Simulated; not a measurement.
# (GaAs)2(ZnSe)2 [001] superlattice, started as zinc blende: from the cell to its phonons

Aim: the vibrations of (GaAs)2(ZnSe)2 [001] superlattice, started as zinc blende, their spectra, and whether the structure is stable.

Calculated with an electronic-structure code; DFT PBEsol, scalar-relativistic, plane waves, PAW.

Report form: the programs' logs are mostly left out.

The structure was built from a prototype and need not be the compound's stable phase.

## (1) The starting structure

The structure is orthorhombic, space group Pmm2 (No. 25). The conventional cell has a = 4.002 Å, b = 4.002 Å, c = 11.320 Å, α = 90.00°, β = 90.00°, γ = 90.00°. As has 4 Ga at 2.45 Å nearest. As has 2 Ga at 2.45 Å and 2 Zn at 2.45 Å nearest. Nearest to Ga lie 2 Se at 2.45 Å and 2 As at 2.45 Å. Ga has 4 As at 2.45 Å nearest. Nearest to Se lie 4 Zn at 2.45 Å. Se has 2 Ga at 2.45 Å and 2 Zn at 2.45 Å nearest. Farther neighbours and most contacts between anions are not listed.

## (2) Coarse relaxation

The start is far from rest, so a relaxation with loose tolerances brings it close first.

input.yaml

```yaml
crystal:
  lattice:
    - [2.83, 2.83, 0.0]
    - [-2.83, 2.83, 0.0]
    - [0.0, 0.0, 11.32]
  atoms:
    - { symbol: As, position: [0.5, 0.0, 0.125] }
    - { symbol: As, position: [1.0, 0.5, 0.375] }
    - { symbol: Ga, position: [0.0, 0.0, 0.0] }
    - { symbol: Ga, position: [0.5, 0.5, 0.25] }
    - { symbol: Se, position: [0.5, 0.0, 0.625] }
    - { symbol: Se, position: [1.0, 0.5, 0.875] }
    - { symbol: Zn, position: [0.0, 0.0, 0.5] }
    - { symbol: Zn, position: [0.5, 0.5, 0.75] }
kpoints:
  mp_grid: { grid: [6, 6, 2] }
hamiltonian:
  xc: pbesol
scf:
  occupations: { method: gaussian, width: 0.1 }
output:
  forces: true
  stress: true
  eigenvalues: true
relax:
  adjacent_minimum: "off"
  f_tol: 0.05
  max_steps: 80
  cell: { stress_tol: 0.5 }
```

The run is started by

```sh
> dft run input.yaml --threads 4 --pin off --max-ram 14336MiB --backend cpu --events-out ev --progress --plain --runs-dir out
```

The job ended after 60 s (4 threads of Arm Neoverse V1, shared host; peak memory 0.77 GiB; 3.8 min of CPU time).

The steps of the relaxation:

| step | energy less that of the first step (eV) | largest force component (eV/Å) | pressure (GPa) | volume (Å³) |
| --- | --- | --- | --- | --- |
| 1 | 0.0000 | 0.9244 | 0.05 | 181.32 |
| 2 | -0.1060 | 0.2379 | -0.02 | 181.44 |
| 3 | -0.1138 | 0.0508 | -0.02 | 181.47 |
| 4 | -0.1143 | 0.0154 | -0.01 | 181.45 |
| 5* | -0.1144 | 0.0154 | -0.01 | 181.45 |

Relaxation steps marked * repeat the geometry before them on a plane-wave basis chosen anew for their cell, so energy and pressure can jump there.

Forces are held to the 4 operations that the run works with; a distortion that breaks them can't arise in this run.

| conventional cell, symmetrised | before | after | change |
| --- | --- | --- | --- |
| a (Å) | 4.002 | 4.000 | -0.1 % |
| b (Å) | 4.002 | 4.036 | +0.8 % |
| c (Å) | 11.320 | 11.240 | -0.7 % |
| volume (Å³/atom) | 22.67 | 22.68 | +0.1 % |

The atoms that moved most (Å, as changes of fractional coordinates times the final cell):

| atom | dx | dy | dz | length |
| --- | --- | --- | --- | --- |
| Zn7 | 0.000 | 0.000 | -0.090 | 0.090 |
| Zn8 | 0.000 | 0.000 | -0.088 | 0.088 |
| Ga3 | 0.000 | 0.000 | 0.076 | 0.076 |
| Ga4 | 0.000 | 0.000 | 0.070 | 0.070 |
| As2 | 0.000 | 0.000 | 0.027 | 0.027 |
| As1 | 0.000 | 0.000 | 0.021 | 0.021 |
| Se6 | 0.000 | 0.000 | -0.017 | 0.017 |

Numbers from this step:

- pressure: -0.006787 GPa
- volume per atom: 22.68 Å³
- gap on the k-mesh: 0.1848 eV
- direct gap on mesh: 0.1848 eV

In this step the volume went from 22.67 to 22.68 Å³/atom.

## (3) Bringing the structure to rest

The cell and atoms are relaxed, since residual forces and stress would shift the frequencies.

input.yaml

```yaml
crystal:
  lattice:
    - [2.8282500051, 2.8282500051, 0.0]
    - [-2.8539917884, 2.8539917884, 0.0]
    - [0.0, 0.0, 11.2395460514]
  atoms:
    - { symbol: As, position: [0.5, 0.0, 0.1268478171] }
    - { symbol: As, position: [1.0, 0.5, 0.3773631166] }
    - { symbol: Ga, position: [0.0, 0.0, 0.0067716886] }
    - { symbol: Ga, position: [0.5, 0.5, 0.2562579988] }
    - { symbol: Se, position: [0.5, 0.0, 0.62507116] }
    - { symbol: Se, position: [1.0, 0.5, 0.8734909411] }
    - { symbol: Zn, position: [0.0, 0.0, 0.492006614] }
    - { symbol: Zn, position: [0.5, 0.5, 0.7421906638] }
kpoints:
  mp_grid: { grid: [8, 8, 4] }
hamiltonian:
  xc: pbesol
scf:
  occupations: { method: gaussian, width: 0.01 }
output:
  forces: true
  stress: true
  eigenvalues: true
  write_density: true
  write_potential: true
  elf: true
  volumetric_format: npy
relax:
  adjacent_minimum: "off"
  f_tol: 0.005
  max_steps: 80
  cell: { stress_tol: 0.05 }
```

The job ended after 2 min (4 threads; peak memory 1.1 GiB; 8.1 min of CPU time).

The steps of the relaxation:

| step | energy less that of the first step (eV) | largest force component (eV/Å) | pressure (GPa) | volume (Å³) |
| --- | --- | --- | --- | --- |
| 1 | 0.0000 | 0.0181 | -0.02 | 181.45 |
| 2 | -0.0001 | 0.0057 | 0.00 | 181.41 |
| 3 | -0.0001 | 0.0026 | 0.00 | 181.40 |
| 4* | -0.0001 | 0.0026 | 0.00 | 181.40 |

Relaxation steps marked * repeat the geometry before them on a plane-wave basis chosen anew for their cell, so energy and pressure can jump there.

Forces are held to the 4 operations that the run works with; a distortion that breaks them can't arise in this run.

| conventional cell, symmetrised | before | after | change |
| --- | --- | --- | --- |
| a (Å) | 4.000 | 3.997 | -0.1 % |
| b (Å) | 4.036 | 4.033 | -0.1 % |
| c (Å) | 11.240 | 11.253 | +0.1 % |
| volume (Å³/atom) | 22.68 | 22.67 | -0.0 % |

The relaxed structure:

```cif
data_structure
_symmetry_space_group_name_H-M 'P 1'
_symmetry_Int_Tables_number 1
_cell_length_a 3.9968
_cell_length_b 4.0332
_cell_length_c 11.2533
_cell_angle_alpha 90.000
_cell_angle_beta 90.000
_cell_angle_gamma 90.000
_cell_volume 181.40
loop_
_atom_site_label
_atom_site_type_symbol
_atom_site_fract_x
_atom_site_fract_y
_atom_site_fract_z
_atom_site_occupancy
As1 As 0.50000 0.00000 0.12685 1
As2 As 0.00000 0.50000 0.37745 1
Ga3 Ga 0.00000 0.00000 0.00662 1
Ga4 Ga 0.50000 0.50000 0.25621 1
Se5 Se 0.50000 0.00000 0.62515 1
Se6 Se 0.00000 0.50000 0.87349 1
Zn7 Zn 0.00000 0.00000 0.49209 1
Zn8 Zn 0.50000 0.50000 0.74213 1
```

This step gave:

```
pressure           : -2.43e-4 GPa
gap on the k-mesh  : 0.1802 eV
volume per atom    : 22.67 Å³
direct gap on mesh : 0.1802 eV
```

Electrostatic potential energy in the ac plane at fractional y = 0.000, with atoms of As and Ga and Se and Zn within 0.2 Å of it. With pseudopotentials it is smooth inside the atoms' cores, unlike the true potential.

Values in eV, 24 rows by 14 columns, each cell a mean:
```
-16 -16 -12  -1   6   9  10  11  10   9   5  -5 -14 -16
 -7  -5   1   6   9  10  11  11  11  10   8   5  -1  -5
  7   8   9  10  10  11  11  11  11  11  10   9   8   7
 10  10  11  11  11  11  11  11  11  11  11  11  11  10
 11  11  11  11  11  11  11  11  11  11  11  11  11  11
 12  12  12  12  11  11  10  10  10  11  11  12  12  12
 12  12  11  11   9   5   2   1   3   7   9  11  12  12
 12  12  11   8  -1 -10 -10  -9 -11  -8   2   9  11  12
 11  11   9   3 -10  -8  -1   1  -2 -11  -6   6  10  11
  6   7   7   4  -7 -10  -4  -2  -5 -11  -4   6   7   7
-16 -13  -3   4   3  -4  -8  -9  -8  -2   4   3  -7 -14
-22 -22 -19  -3   7   8   8   8   8   8   5  -8 -22 -22
-22 -22 -18  -2   7  10  11  11  11  10   6  -7 -21 -22
-15 -12  -2   7  10  11  12  12  12  11   9   5  -5 -13
  7   8   9  11  11  12  12  12  12  12  11  10   9   8
 11  11  12  12  12  12  12  12  12  12  12  12  12  11
 12  12  12  12  12  12  11  11  11  12  12  12  12  12
 12  12  12  12  11  10  10  10  10  11  11  12  12  12
 12  12  11  10   8   5   2   0   2   6   9  10  11  12
 11  11  10   6  -2  -8  -4  -2  -5  -7   1   8  10  11
  9   9   8   2  -8   0  11  12  11  -5  -6   5   8   9
 -1   1   3   2  -7  -5   6   9   4  -8  -4   3   3   0
-15 -14  -9   0   2  -3  -6  -7  -6  -2   2  -3 -12 -15
-15 -16 -15  -5   5   7   7   7   7   7   3  -9 -16 -16
```
Columns run along a (4.0 Å; values clipped at the 3rd and 97th percentile), rows up along c (11.3 Å). Atoms in or near the plane, at fractional coordinates: As at (0.50, 0.13), Ga at (0.00, 0.01), Se at (0.50, 0.63), Zn at (0.00, 0.49).

ELF in the ac plane at fractional y = 0.000, with atoms of As and Ga and Se and Zn within 0.2 Å of it. It is the smooth field of the valence electrons, not physical close to the nuclei.

Values, 24 rows by 14 columns, each cell a mean:
```
0.06 0.11 0.22 0.27 0.32 0.33 0.27 0.25 0.29 0.34 0.30 0.26 0.19 0.09
0.21 0.22 0.22 0.21 0.18 0.11 0.07 0.06 0.07 0.13 0.19 0.22 0.22 0.21
0.19 0.18 0.15 0.10 0.06 0.03 0.02 0.01 0.02 0.04 0.07 0.12 0.16 0.18
0.07 0.07 0.05 0.03 0.02 0.02 0.02 0.02 0.02 0.02 0.02 0.04 0.05 0.07
0.02 0.02 0.02 0.02 0.03 0.06 0.08 0.09 0.08 0.05 0.03 0.02 0.02 0.02
0.01 0.02 0.04 0.10 0.20 0.32 0.40 0.43 0.39 0.28 0.17 0.07 0.03 0.01
0.02 0.05 0.18 0.37 0.55 0.66 0.70 0.71 0.69 0.63 0.50 0.31 0.12 0.04
0.05 0.13 0.40 0.62 0.71 0.73 0.68 0.64 0.70 0.74 0.70 0.57 0.30 0.10
0.12 0.23 0.54 0.74 0.78 0.62 0.31 0.17 0.38 0.71 0.78 0.70 0.44 0.19
0.16 0.21 0.43 0.71 0.81 0.73 0.50 0.38 0.56 0.78 0.81 0.65 0.33 0.19
0.11 0.14 0.20 0.39 0.68 0.79 0.78 0.77 0.79 0.78 0.61 0.32 0.17 0.13
0.00 0.02 0.11 0.19 0.30 0.51 0.60 0.62 0.59 0.45 0.25 0.17 0.07 0.01
0.00 0.02 0.13 0.19 0.17 0.18 0.19 0.20 0.19 0.18 0.18 0.19 0.08 0.01
0.14 0.17 0.21 0.20 0.15 0.08 0.04 0.03 0.05 0.11 0.17 0.20 0.20 0.16
0.21 0.21 0.19 0.16 0.10 0.04 0.02 0.01 0.02 0.06 0.11 0.17 0.20 0.21
0.14 0.13 0.10 0.07 0.04 0.02 0.02 0.02 0.02 0.03 0.05 0.08 0.11 0.14
0.04 0.04 0.03 0.03 0.03 0.05 0.07 0.08 0.07 0.05 0.03 0.03 0.03 0.04
0.02 0.02 0.03 0.07 0.15 0.27 0.35 0.38 0.34 0.23 0.12 0.06 0.02 0.02
0.02 0.03 0.11 0.27 0.45 0.58 0.63 0.65 0.62 0.55 0.41 0.22 0.08 0.03
0.07 0.12 0.30 0.49 0.58 0.59 0.52 0.47 0.54 0.60 0.56 0.45 0.23 0.10
0.22 0.30 0.50 0.62 0.61 0.42 0.22 0.23 0.25 0.51 0.62 0.60 0.44 0.27
0.28 0.33 0.53 0.70 0.70 0.53 0.31 0.25 0.36 0.60 0.72 0.67 0.45 0.31
0.13 0.18 0.32 0.54 0.72 0.70 0.61 0.58 0.63 0.72 0.69 0.47 0.26 0.16
0.21 0.05 0.18 0.34 0.53 0.63 0.59 0.56 0.60 0.62 0.47 0.30 0.12 0.04
```
Columns run along a (4.0 Å), rows up along c (11.3 Å). Atoms in or near the plane, at fractional coordinates: As at (0.50, 0.13), Ga at (0.00, 0.01), Se at (0.50, 0.63), Zn at (0.00, 0.49).

Valence density in the ac plane at fractional y = 0.000, with atoms of As and Ga and Se and Zn within 0.2 Å of it. It is the smooth field of the valence electrons, not physical close to the nuclei.

Ten steps, logarithmic in the rise over the least value, from '_' (0 e/Å³) to '@' (38 e/Å³), each cell a mean:
```
##++::..______________..--**
......__________________....
____________________________
____________________________
____________________________
____________________________
__________..........________
________..--==++==::..______
______..::++%%@@%%==::..____
____....::==##%%**==::....__
--::......::----::::....::--
@@##--................::==##
%%##--..______________::==##
--::..________________....::
____________________________
____________________________
____________________________
____________________________
__________..........________
________..--++++==::..______
______..::++%%@@##==::..____
........::==####**--::......
**==::....::::--::::....--++
@@%%==........__......::++%%
```
Columns run along a (4.0 Å), rows up along c (11.3 Å). Atoms in or near the plane, at fractional coordinates: As at (0.50, 0.13), Ga at (0.00, 0.01), Se at (0.50, 0.63), Zn at (0.00, 0.49).

In this step the volume went from 22.68 to 22.67 Å³/atom.

## (4) Relaxing to small forces for the phonons

Phonons need a cell at rest on their own settings, so the relaxation is repeated with tight tolerances on forces and stress on the k mesh and occupations of the first response run.

input.yaml, the sections that differ from step 3:

```yaml
crystal:
  lattice:
    - [2.8261563231, 2.8261563231, 0.0]
    - [-2.8518683874, 2.8518683874, 0.0]
    - [0.0, 0.0, 11.2533328183]
  atoms:
    - { symbol: As, position: [0.5, 0.0, 0.1268535184] }
    - { symbol: As, position: [1.0, 0.5, 0.3774526038] }
    - { symbol: Ga, position: [0.0, 0.0, 0.0066231205] }
    - { symbol: Ga, position: [0.5, 0.5, 0.2562121021] }
    - { symbol: Se, position: [0.5, 0.0, 0.6251500744] }
    - { symbol: Se, position: [1.0, 0.5, 0.8734880201] }
    - { symbol: Zn, position: [0.0, 0.0, 0.4920946859] }
    - { symbol: Zn, position: [0.5, 0.5, 0.7421258746] }
relax:
  adjacent_minimum: "off"
  f_tol: 0.001
  max_steps: 60
  cell: { stress_tol: 0.01 }
# kpoints, hamiltonian, scf, output: as in step 3
```

Wall time 2 min (4 threads); peak memory 1.1 GiB.

Little changed from the start: no atom moved by 0.005 Å and no cell edge by 0.1 %.

This step gave:

| Quantity | Value |
| --- | --- |
| pressure | 1.76e-4 GPa |
| gap on the k-mesh | 0.1806 eV |
| direct gap on mesh | 0.1806 eV |

ELF in the ac plane at fractional y = 0.000, with atoms of As and Ga and Se and Zn within 0.2 Å of it. It is the smooth field of the valence electrons, not physical close to the nuclei.

Ten even steps from '_' (0.00) to '@' (0.81), each cell a mean:
```
__..::------------==----::..
::::::::::..______..::::::::
::::....______________....::
____________________________
____________....____________
______..::--==++==--::______
____::==**%%%%%%%%##**--..__
__..==##%%@@%%##%%@@%%##--..
..::**@@@@##--::==%%@@%%++::
..::++%%@@%%**==**@@@@##==::
....::==%%@@@@@@@@@@##--::..
____..::--**######++--::____
____..::::::::::::::::::..__
..::::::..________..::::::..
::::::....__________..::::::
......__________________....
____________________________
________..--======::..______
____..--++########**==::____
__..--**####**++**##**++::..
::--**####++::::--**####++--
--==**%%%%**----==##%%%%++--
..::--**%%%%######%%%%++--..
::__::==**####**####++--..__
```
Columns run along a (4.0 Å), rows up along c (11.3 Å). Atoms in or near the plane, at fractional coordinates: As at (0.50, 0.13), Ga at (0.00, 0.01), Se at (0.50, 0.63), Zn at (0.00, 0.49).

Valence density in the ac plane at fractional y = 0.000, with atoms of As and Ga and Se and Zn within 0.2 Å of it. It is the smooth field of the valence electrons, not physical close to the nuclei.

Values in e/Å³, 24 rows by 14 columns, each cell a mean:
```
11  5  1  0  0  0  0  0  0  0  0  0  2  7
 1  0  0  0  0  0  0  0  0  0  0  0  0  0
 0  0  0  0  0  0  0  0  0  0  0  0  0  0
 0  0  0  0  0  0  0  0  0  0  0  0  0  0
 0  0  0  0  0  0  0  0  0  0  0  0  0  0
 0  0  0  0  0  0  0  0  0  0  0  0  0  0
 0  0  0  0  0  0  0  0  0  0  0  0  0  0
 0  0  0  0  0  1  3  4  2  1  0  0  0  0
 0  0  0  0  1  5 19 31 15  3  1  0  0  0
 0  0  0  0  1  3 11 18  9  2  1  0  0  0
 2  1  1  0  1  1  1  1  1  1  0  0  1  1
24 10  2  0  0  0  0  0  0  0  0  1  3 14
22 10  2  0  0  0  0  0  0  0  0  1  3 13
 2  1  0  0  0  0  0  0  0  0  0  0  1  1
 0  0  0  0  0  0  0  0  0  0  0  0  0  0
 0  0  0  0  0  0  0  0  0  0  0  0  0  0
 0  0  0  0  0  0  0  0  0  0  0  0  0  0
 0  0  0  0  0  0  0  0  0  0  0  0  0  0
 0  0  0  0  0  0  0  0  0  0  0  0  0  0
 0  0  0  0  0  1  4  5  3  1  0  0  0  0
 0  0  0  0  1  5 17 25 14  3  1  0  0  0
 0  0  0  0  1  3 10 14  8  2  1  0  0  0
 6  3  1  1  1  1  1  1  1  1  1  1  1  4
38 16  2  1  0  0  0  0  0  0  0  1  4 21
```
Columns run along a (4.0 Å), rows up along c (11.3 Å). Atoms in or near the plane, at fractional coordinates: As at (0.50, 0.13), Ga at (0.00, 0.01), Se at (0.50, 0.63), Zn at (0.00, 0.49).

Electrostatic potential energy in the ac plane at fractional y = 0.000, with atoms of As and Ga and Se and Zn within 0.2 Å of it. With pseudopotentials it is smooth inside the atoms' cores, unlike the true potential.

Values in eV, 24 rows by 14 columns, each cell a mean:
```
-16 -16 -12  -1   6   9  10  11  10   9   5  -5 -14 -16
 -7  -5   1   6   9  10  11  11  11  10   8   5  -1  -5
  7   8   9  10  10  11  11  11  11  11  10   9   8   7
 10  10  11  11  11  11  11  11  11  11  11  11  11  10
 11  11  11  11  11  11  11  11  11  11  11  11  11  11
 12  12  12  12  11  11  10  10  10  11  11  12  12  12
 12  12  11  11   9   5   2   1   3   7   9  11  12  12
 12  12  11   8  -1 -10 -10  -9 -11  -8   2   9  11  12
 11  11   9   3 -10  -8  -1   1  -2 -11  -6   6  10  11
  6   7   7   4  -7 -10  -4  -2  -5 -11  -4   6   7   7
-16 -13  -3   4   3  -4  -8  -9  -8  -2   4   3  -7 -14
-22 -22 -19  -3   7   8   8   8   8   8   5  -8 -22 -22
-22 -22 -18  -2   7  10  11  11  11  10   6  -7 -21 -22
-15 -12  -2   7  10  11  12  12  12  11   9   5  -5 -13
  7   8   9  11  11  12  12  12  12  12  11  10   9   8
 11  11  12  12  12  12  12  12  12  12  12  12  12  11
 12  12  12  12  12  12  11  11  11  12  12  12  12  12
 12  12  12  12  11  10  10  10  10  11  11  12  12  12
 12  12  11  10   8   5   2   0   2   6   9  10  11  12
 11  11  10   6  -2  -8  -4  -2  -5  -7   1   8  10  11
  9   9   8   2  -8   0  11  12  11  -5  -6   5   8   9
 -1   1   3   2  -7  -5   6   9   4  -8  -4   3   3   0
-15 -14  -9   0   2  -3  -6  -7  -6  -2   2  -3 -12 -15
-15 -16 -15  -5   5   7   7   7   7   7   3  -9 -16 -16
```
Columns run along a (4.0 Å; values clipped at the 3rd and 97th percentile), rows up along c (11.3 Å). Atoms in or near the plane, at fractional coordinates: As at (0.50, 0.13), Ga at (0.00, 0.01), Se at (0.50, 0.63), Zn at (0.00, 0.49).

The largest force component left is 0.14 meV/Å and the pressure is 0.000 GPa, within the tolerances set. The cell now holds 22.67 Å³/atom.

(Part 1 of 2 ends here.)

[Logs are printed without paths, hosts, clocks, repeated set-up lines and the standing remarks that a program may print on its own settings, such as how far it seeks lower states.]

[Hosts, paths, dates, database ids (printed as entryN), source tags and the programs' standing remarks are cut or masked in the printed files.]
